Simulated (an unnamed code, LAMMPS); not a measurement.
# Glassy 46SiO2-16Al2O3-16BaO-16Li2O-5Sc2O3 (mol %) (121 atoms) in motion, part 3 of 3

Aim: follow glassy 46SiO2-16Al2O3-16BaO-16Li2O-5Sc2O3 (mol %) (121 atoms) for a short time with forces from DFT, then look at structure and electrons in the last frame.

unnamed code; Kohn-Sham DFT, LDA, PAW (set soft_2), plane waves.

The cell: 17 Si, 12 Al, 6 Ba, 12 Li, 4 Sc and 70 O. The quench rate of 100 K/ps is orders of magnitude faster than experiment. The starting topology of bonds comes from the classical model. Sampling is at Γ alone, for a cell whose shortest periodic width is 11 Å. Spin–orbit coupling is left out.

So far, density (g/cm³): step 4 (local order late in the run) 3.33.

**5. Single point at the last frame (continued)**

ELF in the ac plane at fractional y = 0.249, with atoms of Si and Al and Li and Sc and O within 0.2 Å of it. It is the smooth field of the valence electrons, not physical close to the nuclei.

Ten even steps from '_' (0.05 × 1e-1) to '@' (9.84 × 1e-1), each cell a mean:
```
__..::::..__..++####%%%%++::..::::::______..__________......____
____________--##%%****%%**::________________________::==++==::__
____________::**%%##%%%%**::__________......______..--**##**--__
::==--..______..==++++--..________..--++****==..__..--++**++::..
==++==..__..::..____..----::______::++##%%%%##--____..--==--....
--==--::--**##**==..++##**##==____::++##%%%%##==..______..____..
::::..::**%%##%%**::**==::**++____..==**####++::____________....
**==....++%%####**..==****++::..____..----::....::::..____::++++
##**::..--++****==..__::--==++**==..______..::++****==..__==####
**++--..........____..++######%%##--______..==##%%%%**..__--**##
--::....____________..++######%%##--________::++****++..__..----
::__________..::----::::++######==..________....::::..________..
@@++______..==######**==::----::______..::==--::..____....__..@@
**::....__..**%%**++%%##--..__________..==****==..__..----..__++
..==##**--..==%%##**##**::______________::==++--..__::==--::____
**%%##%%##--::**%%##**--____________............____..::::..__..
####++**%%**__..::--::____________::++****++::________________::
++%%%%%%%%==____..::::..__________==##%%%%%%**--__________..____
..==++++==..::++##%%##==..________--##%%%%##++::__________....__
__________..++%%########--________..--****++::..________________
____________++####**####==..::----::......__......________....__
__::==--..__::++######==..::++******--______..--::..____________
::==++==::____..::--::....--****####++______..::....____________
::==++--..____..--==++--..::==++**++--..__....__________________
```
Columns run along a (11.4 Å), rows up along c (11.4 Å). Atoms in or near the plane, at fractional coordinates: Si at (0.36, 0.05), Al at (0.63, 0.10), Li at (0.00, 0.46), Sc at (0.37, 0.72), O at (0.30, 0.92), O at (0.08, 0.31), O at (0.27, 0.41).

Mean Löwdin charges: Al +1.21, Ba +1.91, Li +0.77, O -0.85, Sc +1.20, Si +1.60 e (they miss 1.2 % of the electrons, so they add up to more than the cell's charge). The largest share in the top eV of filled states is O p (96 % of the projected weight), and in the lowest eV of empty states Sc d (71 % of the projected weight).

Local excerpt of 13 atoms (numbers count through the whole input) about O85, which has 2 bonded neighbours where the commonest count for O is 3; x, y, z are measured from there.

```csv
atom,x,y,z,distance (Å),bonds,Löwdin charge (e),Fx,Fy,Fz (eV/Å)
O85,0.00,0.00,0.00,0.00,2,-0.81,1.55,0.78,0.44
Si10,1.34,0.88,0.18,1.62,4,1.65,1.00,-0.30,-0.50
Al27,-1.61,-0.31,-0.39,1.68,4,1.27,-1.37,0.64,1.34
O64,2.04,0.84,-1.32,2.57,3,-0.85,-0.58,0.03,0.85
O100,-2.04,-1.76,0.60,2.75,4,-0.88,-0.63,0.33,0.30
O109,-1.65,-1.07,-1.93,2.76,4,-0.87,-0.03,0.47,-0.54
O107,1.20,2.43,0.74,2.81,3,-0.80,0.15,-0.14,-0.83
O52,2.58,0.42,1.13,2.85,3,-0.85,-0.50,0.25,0.27
O68,-0.62,1.56,2.31,2.85,2,-0.77,0.19,0.57,0.21
O120,-2.70,1.12,-0.29,2.94,2,-0.79,0.62,-0.57,-0.54
O83,0.24,-2.94,0.80,3.06,3,-0.85,-0.17,0.05,0.09
O69,-0.64,-1.19,2.76,3.07,2,-0.76,-0.79,0.87,-0.05
Si6,-1.02,-2.37,1.70,3.09,4,1.62,1.52,-0.60,-0.21
```

The column of bonds counts only the pairs O-Si within 2.12 Å, O-Al within 2.19 Å, O-Li within 2.52 Å, O-Ba within 3.29 Å, O-Sc within 2.76 Å; other neighbours, such as metal atoms beside each other in a compound, aren't counted, and periodic images can show an atom twice.

**6. Summary of results**

```
mean temperature, second half                                : 310.3 K
temperature swing, second half                               : 14.49 K
slope of the conserved energy against time, by least squares : -0.0075 meV/atom/ps
free energy per atom                                         : -834.6298 eV/atom
pressure                                                     : -2.738 GPa
r.m.s. force component                                       : 0.7766 eV/Å
gap (highest filled to lowest empty level)             : 3.197 eV
wall time of the 2 DFT runs                                  : 29 min
```

In words: Over the second half of 139 fs the temperature averages 310 K with swings of 14 K r.m.s. The conserved energy stays within 0.070 meV/atom, peak to peak. The count of bonds goes from 234 in the first frame to 231 in the last, by one set of cutoffs: 10 pairs passed out of them and 7 came within. The run spans 0.14 ps, too short for its means to be equilibrium values. With the cutoffs above, 92 % of Al atoms have 4, 50 % of Ba atoms have 8, 83 % of Li atoms have 4 and 49 % of O atoms have 3 bonded neighbours. Counting bonds to Si and Al alone, not to Sc, 63 % of the oxygens join two of these atoms and 33 % one; 3 % join three; 1 % join none. Filled and empty levels are parted by 3.20 eV (at Γ alone); a local or semilocal functional tends to put such gaps too low. In a disordered cell it changes from sample to sample, and tail or defect levels can set it.

What to keep in mind: The starting topology of bonds comes from the classical model; in DFT 10 of its 234 bonded pairs passed out of the cutoffs and 7 came within them. The pressure of -2.7 GPa is that of one thermal frame at a volume set beforehand, without the kinetic term.

Measured cost of this study's runs, whether or not they are used above (Ba6Li12Sc4Al12Si17O70, 121 atoms), on shared hosts:

| program | run | level | k-mesh | cutoff | hardware | wall time |
| --- | --- | --- | --- | --- | --- | --- |
| unnamed code | dynamics of 139 steps | LDA | 1×1×1 | 420 eV | 4 threads of Arm Neoverse V1 | 28 min |
| unnamed code | SCF and DOS | LDA | 1×1×1 | 420 eV | 4 threads of Arm Neoverse V1 | 41 s |

[Logs are printed without paths, hosts, clocks, repeated set-up lines and the standing remarks that a program may print on its own settings, such as how far it seeks lower states.]

[Hosts, paths, dates, database ids (printed as entryN), source tags and the programs' standing remarks are cut or masked in the printed files.]
